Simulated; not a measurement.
## Phonons of VSnAu in the AlB2 type

Question: is the lattice of VSnAu in the AlB2 type stable, and if so, what are its coupling constant and resistivity?

Calculated with an electronic-structure code; DFT PBEsol, scalar-relativistic, plane waves, PAW; PAW set soft_1.

The structure was built from a prototype and need not be the compound's stable phase.

### 1. Starting point

The structure is hexagonal, space group P-6m2 (No. 187). Conventional cell: a = 3.990 Å, b = 3.990 Å, c = 4.189 Å, α = 90.00°, β = 90.00°, γ = 120.00°. V has 6 Sn at 3.11 Å and 6 Au at 3.11 Å nearest. Nearest to Sn lie 3 Au at 2.30 Å and 6 V at 3.11 Å. Nearest to Au lie 3 Sn at 2.30 Å and 6 V at 3.11 Å. Farther neighbours are not listed.

Coordinates:

```cif
data_structure
_symmetry_space_group_name_H-M 'P 1'
_symmetry_Int_Tables_number 1
_cell_length_a 3.9898
_cell_length_b 3.9898
_cell_length_c 4.1893
_cell_angle_alpha 90.000
_cell_angle_beta 90.000
_cell_angle_gamma 120.000
_cell_volume 57.75
loop_
_atom_site_label
_atom_site_type_symbol
_atom_site_fract_x
_atom_site_fract_y
_atom_site_fract_z
_atom_site_occupancy
V1 V 0.00000 0.00000 0.00000 1
Sn2 Sn 0.33333 0.66667 0.50000 1
Au3 Au 0.66667 0.33333 0.50000 1
```

### 2. Rough relaxation

Large forces or a large pressure at the start call for a first relaxation with loose thresholds.

Contents of input.yaml:

```yaml
crystal:
  lattice:
    - [3.98976, 0.0, 0.0]
    - [-1.99488, 3.45523, 0.0]
    - [0.0, 0.0, 4.18925]
  atoms:
    - { symbol: V, position: [0.0, 0.0, 0.0] }
    - { symbol: Sn, position: [0.33333333, 0.66666667, 0.5] }
    - { symbol: Au, position: [0.66666667, 0.33333333, 0.5] }
kpoints:
  mp_grid: { grid: [6, 6, 6] }
hamiltonian:
  xc: pbesol
  pseudopotentials: { kind: paw, paw: { folder: soft_1 }, xc_functional: pbe }
scf:
  occupations: { method: gaussian, width: 0.1 }
output:
  forces: true
  stress: true
  eigenvalues: true
relax:
  adjacent_minimum: "off"
  f_tol: 0.05
  max_steps: 80
  cell: { stress_tol: 0.5 }
```

Launch:

```bash
$ dft run input.yaml --threads 4 --pin off --max-ram 12288MiB --backend cpu --events-out ev --progress --plain --runs-dir out
```

Numbers of over 12 decimals in the logs are rounded to 6 here.

Output:

```text
The last accepted step is kept in <dir> (removed where the run ends without a failure and the disk answers)
Engine: dft, aarch64-unknown-linux-gnu
Pseudopotentials: kind: paw
Pseudopotential: V, paw, valence charge 13, recommended cutoff 420 eV (normal), soft_1/V.paw
Pseudopotential: Sn, paw, valence charge 14, recommended cutoff 420 eV (normal), soft_1/Sn.paw
Pseudopotential: Au, paw, valence charge 19, recommended cutoff 420 eV (normal), soft_1/Au.paw
Functional definition: PBEsol
  exchange = pbesol_x
  correlation = pbesol_c
Crystal: 3 atoms, lattice volume = 57.751 Å³
Basis set: ecut = 420 eV, 1131 PW (Γ), exchange–correlation on 54×54×60 points (8 copies of the dense FFT grid, shifted against one another)
Bands: 28, of which v1, the nominal top of the filled ones, is band 23 counted from 1 (22 counted from 0)
Symmetry: 12 space group operations
Space group: P-6m2 (ITA 187), of the structure as read, at distance tolerance 3.9e-5 Å
k-points: 28 of 216 (time reversal used)
Non-local potential: V, projectors of the file, l = 0: 3, l = 1: 2, l = 2: 3, l = 3: 1
Non-local potential: Sn, projectors of the file, l = 0: 2, l = 1: 2, l = 2: 2, l = 3: 1
Non-local potential: Au, projectors of the file, l = 0: 3, l = 1: 2, l = 2: 2, l = 3: 1
PAW form: soft (Blöchl's): semilocal exchange-correlation on the pseudo side does not see the compensation charge
PAW frozen core: V, regenerated for the run's functional, and the local potential with it (the file was generated under x = pbe(κ = 0.804, μ = 0.219515), c = pbe(β = 0.066725))
PAW frozen core: Sn, regenerated for the run's functional, and the local potential with it (the file was generated under x = pbe(κ = 0.804, μ = 0.219515), c = pbe(β = 0.066725))
PAW frozen core: Au, regenerated for the run's functional, and the local potential with it (the file was generated under x = pbe(κ = 0.804, μ = 0.219515), c = pbe(β = 0.066725))
PAW one-centre angular grid: V, 590 points (default); XC on 64 Gauss nodes
PAW one-centre angular grid: Sn, 590 points (default); XC on 64 Gauss nodes
PAW one-centre angular grid: Au, 590 points (default); XC on 64 Gauss nodes
Initial density: superposition of atomic densities (chi_scale 0.1, normalization cell, long waves kept (reshape's long-wave potential 0.00 eV rms))
Initial wavefunctions: pseudopotential atomic-orbital guess
Functional: x = pbesol(κ = 0.804, μ = 0.123457), c = pbesol(β = 0.046)
SCF iter   1: F=—  HF=-21853.207605 eV  |F-HF|=—  |Δ(HF+E_count)|=         —  Δρ=4.75e-1  dr2=2.39e2  ethr=3.10e-3  ⟨swp⟩=6.0  Hψ=3133  notcnv=0
preconditioner: auto → Kerker (q_TF=auto, 2.627 Å⁻¹)  [metal: Δε(μ)=0.011 eV  Ē_g=10.797 eV  σ=0.100 eV  W_gap=0.06  n_scr=20 (ndim 8)  ℏωp=26.8 eV  f_vac=0.000  D(μ)=6.95/eV (n_scr^D=84)]
SCF iter   2: F=—  HF=-21845.036305 eV  |F-HF|=—  |Δ(HF+E_count)|=    8.17e0  Δρ=2.04e-1  dr2=4.75e1  ethr=3.10e-3  ⟨swp⟩=3.5  Hψ=1725  notcnv=0  defer=4
SCF iter   3: F=—  HF=-21841.701263 eV  |F-HF|=—  |Δ(HF+E_count)|=    3.34e0  Δρ=9.84e-2  dr2=1.14e1  ethr=3.10e-3  ⟨swp⟩=2.7  Hψ=1446  notcnv=0
SCF iter   4: F=—  HF=-21840.802954 eV  |F-HF|=—  |Δ(HF+E_count)|=   8.98e-1  Δρ=4.84e-2  dr2=2.91e0  ethr=3.10e-3  ⟨swp⟩=2.1  Hψ=1119  notcnv=0
SCF iter   5: F=—  HF=-21840.398432 eV  |F-HF|=—  |Δ(HF+E_count)|=   4.05e-1  Δρ=1.14e-2  dr2=1.52e-1  ethr=3.10e-3  ⟨swp⟩=2.1  Hψ=1143  notcnv=0
SCF iter   6: F=—  HF=-21840.367159 eV  |F-HF|=—  |Δ(HF+E_count)|=   3.13e-2  Δρ=3.71e-3  dr2=6.17e-3  ethr=3.31e-4  ⟨swp⟩=2.3  Hψ=1307  notcnv=0
SCF iter   7: F=—  HF=-21840.365604 eV  |F-HF|=—  |Δ(HF+E_count)|=   1.56e-3  Δρ=1.45e-3  dr2=1.74e-3  ethr=1.34e-5  ⟨swp⟩=2.0  Hψ=1074  notcnv=0
SCF iter   8: F=—  HF=-21840.365321 eV  |F-HF|=—  |Δ(HF+E_count)|=   2.83e-4  Δρ=4.95e-4  dr2=2.29e-4  ethr=3.78e-6  ⟨swp⟩=1.6  Hψ=807  notcnv=0
SCF iter   9: F=—  HF=-21840.365297 eV  |F-HF|=—  |Δ(HF+E_count)|=   2.43e-5  Δρ=1.51e-4  dr2=2.06e-5  ethr=4.99e-7  ⟨swp⟩=1.5  Hψ=800  notcnv=0
SCF iter  10: F=—  HF=-21840.365292 eV  |F-HF|=—  |Δ(HF+E_count)|=   5.23e-6  Δρ=2.65e-5  dr2=4.68e-7  ethr=4.48e-8  ⟨swp⟩=2.0  Hψ=1039  notcnv=0
SCF iter  11: F=-21840.365292 eV  HF=-21840.365292 eV  |F-HF|=9.61e-8  |Δ(HF+E_count)|=   7.16e-8  Δρ=1.02e-5  dr2=9.44e-8  ethr=2.17e-10  ⟨swp⟩=6.2  Hψ=3420  notcnv=0
SCF 1 converged in 11 iterations: F = -21840.365292 eV  dr2 = 9.44e-8
  greatest PAW one-centre occupation: 1.000 electrons in one spin orbital (limit 2), on the Au atom at site 2 (counted from 0), in its partial waves of l = 0
relax step   1: F+E_penalty+E_count = -21840.36529164 eV  Δ(F+E_penalty+E_count) = +0.000e0 eV  max|allowed force component| = 1.357e-16 eV/Å  Δτ_max = 0.0000 Å  P = +22.064 GPa  Ω = 57.751 Å³  (11 SCF iters, dr2 threshold 1.00e-7 eV, accepted)
Crystal: 3 atoms, lattice volume = 61.303 Å³
Basis set: ecut = 420 eV, 1183 PW (Γ), exchange–correlation on 54×54×60 points (8 copies of the dense FFT grid, shifted against one another)
Initial density: handed on by an earlier stage of this run
Initial wavefunctions: those handed on with the density
iter 1 solved again at ethr=4.40e-4 eV; its pass at ethr=3.10e-3 eV (dr2=2.02e-1 eV) is discarded
SCF iter   1: F=—  HF=-21841.624043 eV  |F-HF|=—  |Δ(HF+E_count)|=         —  Δρ=1.35e-2  dr2=2.03e-1  ethr=4.40e-4  ⟨swp⟩=1.0  Hψ=4289  notcnv=0
preconditioner: auto → Resta (q_TF=auto, 2.601 Å⁻¹)  ε∞=5.8  [insulator: Δε(μ)=0.114 eV  Ē_g=11.823 eV  σ=0.100 eV  W_gap=0.58  n_scr=20 (ndim 8)  ℏωp=26.0 eV  f_vac=0.000  D(μ)=1.86/eV (n_scr^D=20)  ε∞_Penn≈5.8]
SCF iter   2: F=—  HF=-21841.599617 eV  |F-HF|=—  |Δ(HF+E_count)|=   2.44e-2  Δρ=5.63e-3  dr2=3.85e-2  ethr=4.40e-4  ⟨swp⟩=1.0  Hψ=785  notcnv=0
preconditioner: auto → Kerker (q_TF=auto, 2.601 Å⁻¹)  [metal: Δε(μ)=0.088 eV  Ē_g=11.748 eV  σ=0.100 eV  W_gap=0.46  n_scr=20 (ndim 8)  ℏωp=26.0 eV  f_vac=0.000  D(μ)=1.94/eV (n_scr^D=20)]
SCF iter   3: F=—  HF=-21841.594793 eV  |F-HF|=—  |Δ(HF+E_count)|=   4.82e-3  Δρ=1.23e-3  dr2=1.02e-3  ethr=8.36e-5  ⟨swp⟩=1.6  Hψ=951  notcnv=0
SCF iter   4: F=—  HF=-21841.594650 eV  |F-HF|=—  |Δ(HF+E_count)|=   1.43e-4  Δρ=4.24e-4  dr2=1.06e-4  ethr=2.22e-6  ⟨swp⟩=2.5  Hψ=1464  notcnv=0
SCF iter   5: F=—  HF=-21841.594614 eV  |F-HF|=—  |Δ(HF+E_count)|=   3.65e-5  Δρ=1.36e-4  dr2=2.28e-5  ethr=2.31e-7  ⟨swp⟩=2.0  Hψ=907  notcnv=0
SCF iter   6: F=—  HF=-21841.594607 eV  |F-HF|=—  |Δ(HF+E_count)|=   6.96e-6  Δρ=3.94e-5  dr2=1.34e-6  ethr=4.95e-8  ⟨swp⟩=2.0  Hψ=1048  notcnv=0
SCF iter   7: F=-21841.594607 eV  HF=-21841.594607 eV  |F-HF|=8.98e-8  |Δ(HF+E_count)|=   2.81e-7  Δρ=1.39e-5  dr2=1.43e-7  ethr=6.52e-10  ⟨swp⟩=6.4  Hψ=3265  notcnv=0
[...]
SCF 3 converged in 7 iterations: F = -21842.085344 eV  dr2 = 4.64e-8
relax step   3: F+E_penalty+E_count = -21842.08534355 eV  Δ(F+E_penalty+E_count) = -4.907e-1 eV  max|allowed force component| = 4.194e-16 eV/Å  Δτ_max = 0.0000 Å  P = +0.610 GPa  Ω = 60.230 Å³  energy of the carried Pulay correction = -8.227e-4 eV  (7 SCF iters, dr2 threshold 3.00e-7 eV, accepted)
[... from here on, the SCF cycles and remarks between the steps are left out ...]
relax step   4: F+E_penalty+E_count = -21842.46627115 eV  Δ(F+E_penalty+E_count) = -3.809e-1 eV  max|allowed force component| = 3.701e-16 eV/Å  Δτ_max = 0.0000 Å  P = -0.649 GPa  Ω = 58.549 Å³  energy of the carried Pulay correction = -4.105e-4 eV  (7 SCF iters, dr2 threshold 3.00e-7 eV, accepted)
relax step   5: F+E_penalty+E_count = -21842.78117010 eV  Δ(F+E_penalty+E_count) = -3.149e-1 eV  max|allowed force component| = 3.022e-16 eV/Å  Δτ_max = 0.0000 Å  P = -0.492 GPa  Ω = 56.495 Å³  energy of the carried Pulay correction = +1.270e-4 eV  (7 SCF iters, dr2 threshold 3.00e-7 eV, accepted)
relax step   6: F+E_penalty+E_count = -21843.09595267 eV  Δ(F+E_penalty+E_count) = -3.148e-1 eV  max|allowed force component| = 2.159e-16 eV/Å  Δτ_max = 0.0000 Å  P = +0.110 GPa  Ω = 54.426 Å³  energy of the carried Pulay correction = +6.916e-4 eV  (7 SCF iters, dr2 threshold 3.00e-7 eV, accepted)
relax step   7: F+E_penalty+E_count = -21843.34614461 eV  Δ(F+E_penalty+E_count) = -2.502e-1 eV  max|allowed force component| = 2.961e-16 eV/Å  Δτ_max = 0.0000 Å  P = +2.132 GPa  Ω = 52.260 Å³  energy of the carried Pulay correction = +1.311e-3 eV  (7 SCF iters, dr2 threshold 3.00e-7 eV, accepted)
relax step   8: F+E_penalty+E_count = -21843.37957656 eV  Δ(F+E_penalty+E_count) = -3.343e-2 eV  max|allowed force component| = 8.789e-17 eV/Å  Δτ_max = 0.0000 Å  P = +4.394 GPa  Ω = 50.799 Å³  energy of the carried Pulay correction = +1.719e-3 eV  (6 SCF iters, dr2 threshold 3.00e-7 eV, accepted)
relax step   9: F+E_penalty+E_count = -21843.41322403 eV  Δ(F+E_penalty+E_count) = -3.365e-2 eV  max|allowed force component| = 1.234e-17 eV/Å  Δτ_max = 0.0000 Å  P = -2.162 GPa  Ω = 53.087 Å³  energy of the carried Pulay correction = +1.008e-3 eV  (6 SCF iters, dr2 threshold 3.00e-7 eV, accepted)
relax step  10: F+E_penalty+E_count = -21843.41870496 eV  Δ(F+E_penalty+E_count) = -5.481e-3 eV  max|allowed force component| = 1.064e-16 eV/Å  Δτ_max = 0.0000 Å  P = +0.070 GPa  Ω = 52.323 Å³  energy of the carried Pulay correction = +1.251e-3 eV  (6 SCF iters, dr2 threshold 3.00e-7 eV, accepted)
relax step  11: F+E_penalty+E_count = -21843.43527512 eV  Δ(F+E_penalty+E_count) = -1.657e-2 eV  max|allowed force component| = 9.869e-17 eV/Å  Δτ_max = 0.0000 Å  P = +0.632 GPa  Ω = 52.323 Å³  stress off target by 1.06e0 GPa  SCF on the basis re-selected at this cell (its energy is not comparable with the rows above)  (6 SCF iters)
relax step  12: F+E_penalty+E_count = -21843.43654736 eV  Δ(F+E_penalty+E_count) = -1.272e-3 eV  max|allowed force component| = 1.357e-16 eV/Å  Δτ_max = 0.0000 Å  P = +0.071 GPa  Ω = 52.497 Å³  energy of the carried Pulay correction = -5.352e-5 eV  (6 SCF iters, dr2 threshold 3.00e-7 eV, accepted)
iter 1 solved again at ethr=7.26e-8 eV; its pass at ethr=3.10e-3 eV (dr2=3.34e-5 eV) is discarded
SCF iter   1: F=—  HF=-21843.436590 eV  |F-HF|=—  |Δ(HF+E_count)|=         —  Δρ=1.60e-4  dr2=2.82e-7  ethr=7.26e-8  ⟨swp⟩=3.9  Hψ=5144  notcnv=0
preconditioner: auto → none  [metal: Δε(μ)=0.027 eV  Ē_g=12.091 eV  σ=0.100 eV  W_gap=0.15  n_scr=8 (ndim 8)  ℏωp=28.1 eV  f_vac=0.000  D(μ)=4.10/eV (n_scr^D=44)]
SCF iter   2: F=—  HF=-21843.436600 eV  |F-HF|=—  |Δ(HF+E_count)|=   1.03e-5  Δρ=7.99e-5  dr2=7.12e-8  ethr=6.13e-10  ⟨swp⟩=1.8  Hψ=1243  notcnv=0
SCF iter   3: F=—  HF=-21843.436600 eV  |F-HF|=—  |Δ(HF+E_count)|=   2.64e-8  Δρ=3.31e-6  dr2=5.45e-9  ethr=1.55e-10  ⟨swp⟩=1.6  Hψ=808  notcnv=0
iter 4 did not close the SCF: its close was put off for the readings that it lacked (scf_convergence_deferred on its scf_iter line)
SCF iter   4: F=-21843.436600 eV  HF=-21843.436600 eV  |F-HF|=1.89e-10  |Δ(HF+E_count)|=   1.49e-9  Δρ=5.76e-7  dr2=2.26e-10  ethr=1.18e-11  ⟨swp⟩=2.2  Hψ=1061  notcnv=0
iter 5 did not close the SCF: its close was put off for the readings that it lacked (scf_convergence_deferred on its scf_iter line)
SCF iter   5: F=-21843.436600 eV  HF=-21843.436600 eV  |F-HF|=3.64e-12  |Δ(HF+E_count)|=  4.00e-11  Δρ=1.37e-7  dr2=8.57e-12  ethr=1.00e-12  ⟨swp⟩=2.1  Hψ=963  notcnv=0
SCF iter   6: F=-21843.436600 eV  HF=-21843.436600 eV  |F-HF|=3.64e-12  |Δ(HF+E_count)|=    0.00e0  Δρ=4.49e-8  dr2=1.43e-12  ethr=1.00e-12  ⟨swp⟩=2.0  Hψ=1855  notcnv=0
SCF 13 converged in 6 iterations: F = -21843.436600 eV  dr2 = 1.43e-12
relax step  13: F+E_penalty+E_count = -21843.43660008 eV  Δ(F+E_penalty+E_count) = -5.272e-5 eV  max|allowed force component| = 1.357e-16 eV/Å  Δτ_max = 0.0000 Å  P = +0.071 GPa  Ω = 52.497 Å³  stress off target by 1.28e-1 GPa  SCF on the basis re-selected at this cell (its energy is not comparable with the rows above)  (6 SCF iters)
basis re-selected at this cell: Δ(F+E_penalty+E_count) = -5.272e-5 eV, ΔP = +0.000 GPa vs the last step (what re-selecting the basis moved, of the pressure what is left beyond the Pulay correction that the steps carried, after the strain that the cell walked since its last selection, with what the two solves' SCF thresholds leave and, on support functions, any second-order correction that the steps lacked; it is no m [...]
SCF converged after 6 iterations
Free energy (F): -21843.436600 eV
Harris-Foulkes:  -21843.436600 eV  (|F-HF|=3.64e-12)
Internal energy: -21843.416123 eV  (E = F + TS)
E sigma→0 (E₀):  -21843.426362 eV
Entropy (-TS):   -0.020477 eV (-6.826 meV/atom)
Fermi energy:    17.296437 eV
--- Per-component energies (eV) ---
  E_band       = -428.622688
  E_kinetic    = 1043.563204
  E_local      = -3758.732290  (includes V_loc(G=0)·N_el)
  E_nonlocal   = 331.637491
  E_hartree    = 1689.167612
  E_xc         = -453.951946
  E_vxc        = -487.900869  (∫ρ·V_xc dr)
  E_paw        = -14986.578147  (= ΣΔE_a)
  E_vpaw       = -935.528403  (= ΣTr[D̂ρ^β])
  E_aug_tail   = 0.002899  (compensation charges beyond the density's cutoff)
  E_ewald      = -5709.268992
  E_core_change = 0.744046  (= ΣΔE_core)
  E_smearing   = -0.020477  (= −TS)
  E_closure    = -0.000000  (closes the sum)
  Σ components = -21843.436600   (vs F -21843.436600, Δ=0.00e0)
--- Forces (eV/Å), atoms counted from 1 ---
  atom   1  V      0.00000000     0.00000000     0.00000000
  atom   2  Sn    -0.00000000     0.00000000     0.00000000
  atom   3  Au     0.00000000    -0.00000000    -0.00000000
  max |Σ_I F_I| component: 1.48e-16 eV/Å
--- Stress (GPa, compression-positive) ---
        0.128128      -0.000000       0.000000
        0.000000       0.128128       0.000000
        0.000000       0.000000      -0.042514
  P = ⅓ Tr σ = 0.0712 GPa (0.712 kbar)
--- Band table (eV; the first three rows and the last of 28) ---
  k-point 0: bands = [... 19 lower, 15.0869, 15.0869, 15.5641, 17.3140, 18.2518, 18.2518, 19.9426, 19.9426, ... 1 higher]
  k-point 1: bands = [... 19 lower, 15.7306, 15.7306, 15.9914, 17.5849, 17.6807, 17.6807, 20.5159, 20.6539, ... 1 higher]
  k-point 2: bands = [... 19 lower, 15.7363, 16.7981, 16.7981, 17.1175, 17.1175, 18.4033, 18.8519, 20.5126, ... 1 higher]
  k-point 27: bands = [... 19 lower, 14.2986, 15.3355, 15.7094, 16.1197, 18.1744, 18.2606, 18.4669, 18.4735, ... 1 higher]
--- Relaxed structure (11 steps of the walk, 11 accepted, 2 SCFs on fresh bases) ---
  F+E_penalty+E_count = -21843.43660008 eV   max|allowed force component| = 1.357e-16 eV/Å   (the final SCF, on the basis selected at the relaxed cell)
  cell:  # Å, volume = 52.4968 Å³
    - [4.567146, 0, 0.0]
    - [-2.283573, 3.955265, 0.0]
    - [0.0, 0.0, 2.906115]
  atoms:
    - { symbol: V, position: [0, 0, 0.0] }
    - { symbol: Sn, position: [0.333333, 0.666667, 0.5] }
    - { symbol: Au, position: [0.666667, 0.333333, 0.5] }
```

Run time: 19 s. Hardware: 4 threads of Arm Neoverse V1, shared host; peak memory 0.42 GiB; 67 s of CPU time.

This run has no spin polarisation, although V can carry a moment.

Relaxation path:

| step | energy less that of the first step (eV) | largest force component (eV/Å) | pressure (GPa) | volume (Å³) |
| --- | --- | --- | --- | --- |
| 1 | 0.0000 | 0.0000 | 22.06 | 57.75 |
| 2 | -1.2293 | 0.0000 | 3.73 | 61.30 |
| 3 | -1.7201 | 0.0000 | 0.61 | 60.23 |
| 4 | -2.1010 | 0.0000 | -0.65 | 58.55 |
| 5 | -2.4159 | 0.0000 | -0.49 | 56.50 |
| 6 | -2.7307 | 0.0000 | 0.11 | 54.43 |
| 7 | -2.9809 | 0.0000 | 2.13 | 52.26 |
| 8 | -3.0143 | 0.0000 | 4.39 | 50.80 |
| 9 | -3.0479 | 0.0000 | -2.16 | 53.09 |
| 10 | -3.0534 | 0.0000 | 0.07 | 52.32 |
| 11* | -3.0700 | 0.0000 | 0.63 | 52.32 |
| 12 | -3.0713 | 0.0000 | 0.07 | 52.50 |
| 13* | -3.0713 | 0.0000 | 0.07 | 52.50 |

Relaxation steps marked * repeat the geometry before them on a plane-wave basis chosen anew for their cell, so energy and pressure can jump there.

Forces are held to the 12 operations that the run works with; a distortion that breaks them can't arise in this run.

| cell as run | before | after | change |
| --- | --- | --- | --- |
| a (Å) | 3.990 | 4.567 | +14.5 % |
| b (Å) | 3.990 | 4.567 | +14.5 % |
| c (Å) | 4.189 | 2.906 | -30.6 % |
| volume (Å³/atom) | 19.25 | 17.50 | -9.1 % |

The relaxed structure:

```xyz
3
Lattice="4.5671 0.0000 0.0000 -2.2836 3.9553 0.0000 0.0000 0.0000 2.9061" Properties=species:S:1:pos:R:3 pbc="T T T"
V     0.0000    0.0000    0.0000
Sn    0.0000    2.6368    1.4531
Au    2.2836    1.3184    1.4531
```

Numbers from this step:

* pressure: 0.07125 GPa
* volume per atom: 17.50 Å³/atom
* metallic on mesh: yes
* gap on the k-mesh: 0 eV

The largest force is now zero by symmetry and the largest stress component 0.13 GPa.

### 3. Relaxation

The structure is brought to rest under this functional.

input.yaml, the sections that differ from step 2:

```yaml
crystal:
  lattice:
    - [4.5671460752, 0.0, 0.0]
    - [-2.2835730376, 3.9552645239, 0.0]
    - [0.0, 0.0, 2.9061149407]
  atoms:
    - { symbol: V, position: [0.0, 0.0, 0.0] }
    - { symbol: Sn, position: [0.3333333333, 0.6666666667, 0.5] }
    - { symbol: Au, position: [0.6666666667, 0.3333333333, 0.5] }
kpoints:
  mp_grid: { grid: [9, 9, 10] }
relax:
  adjacent_minimum: "off"
  f_tol: 0.005
  max_steps: 80
  cell: { stress_tol: 0.05 }
# hamiltonian, scf, output: as in step 2
```

Output:

```text
[the first part of the log is left out]
  E_paw        = -14986.603286  (= ΣΔE_a)
  E_vpaw       = -935.573183  (= ΣTr[D̂ρ^β])
  E_aug_tail   = 0.002900  (compensation charges beyond the density's cutoff)
  E_ewald      = -5709.157311
  E_core_change = 0.744046  (= ΣΔE_core)
  E_smearing   = -0.018891  (= −TS)
  E_closure    = -0.000000  (closes the sum)
  Σ components = -21843.436334   (vs F -21843.436334, Δ=0.00e0)
[...]
--- Stress (GPa, compression-positive) ---
       -0.008581       0.000000       0.000000
        0.000000      -0.008581       0.000000
        0.000000       0.000000      -0.009012
  P = ⅓ Tr σ = -0.0087 GPa (-0.087 kbar)
--- Band table (eV; the first three rows and the last of 72) ---
[...]
--- Relaxed structure (3 steps of the walk, 3 accepted, 1 SCFs on fresh bases) ---
[...]
cell:  # Å, volume = 52.5036 Å³
    - [4.569096, 0.0, 0.0]
    - [-2.284548, 3.956953, 0.0]
    - [0.0, 0.0, 2.904008]
  atoms:
    - { symbol: V, position: [0, 0, 0.0] }
    - { symbol: Sn, position: [0.333333, 0.666667, 0.500000] }
    - { symbol: Au, position: [0.666667, 0.333333, 0.500000] }
```

Elapsed: 14 s, on 4 threads; peak memory 0.48 GiB.

Little changed from the start: no atom moved by 0.005 Å and no cell edge by 0.1 %.

Numbers from this step:

| Item | Value |
| --- | --- |
| pressure | -0.008725 GPa |

The largest force is now zero by symmetry and the largest stress component 0.0090 GPa.

[end of part 1 of 3]

[Logs are printed without paths, hosts, clocks, repeated set-up lines and the standing remarks that a program may print on its own settings, such as how far it seeks lower states.]

[Hosts, paths, dates, database ids (printed as entryN), source tags and the programs' standing remarks are cut or masked in the printed files.]
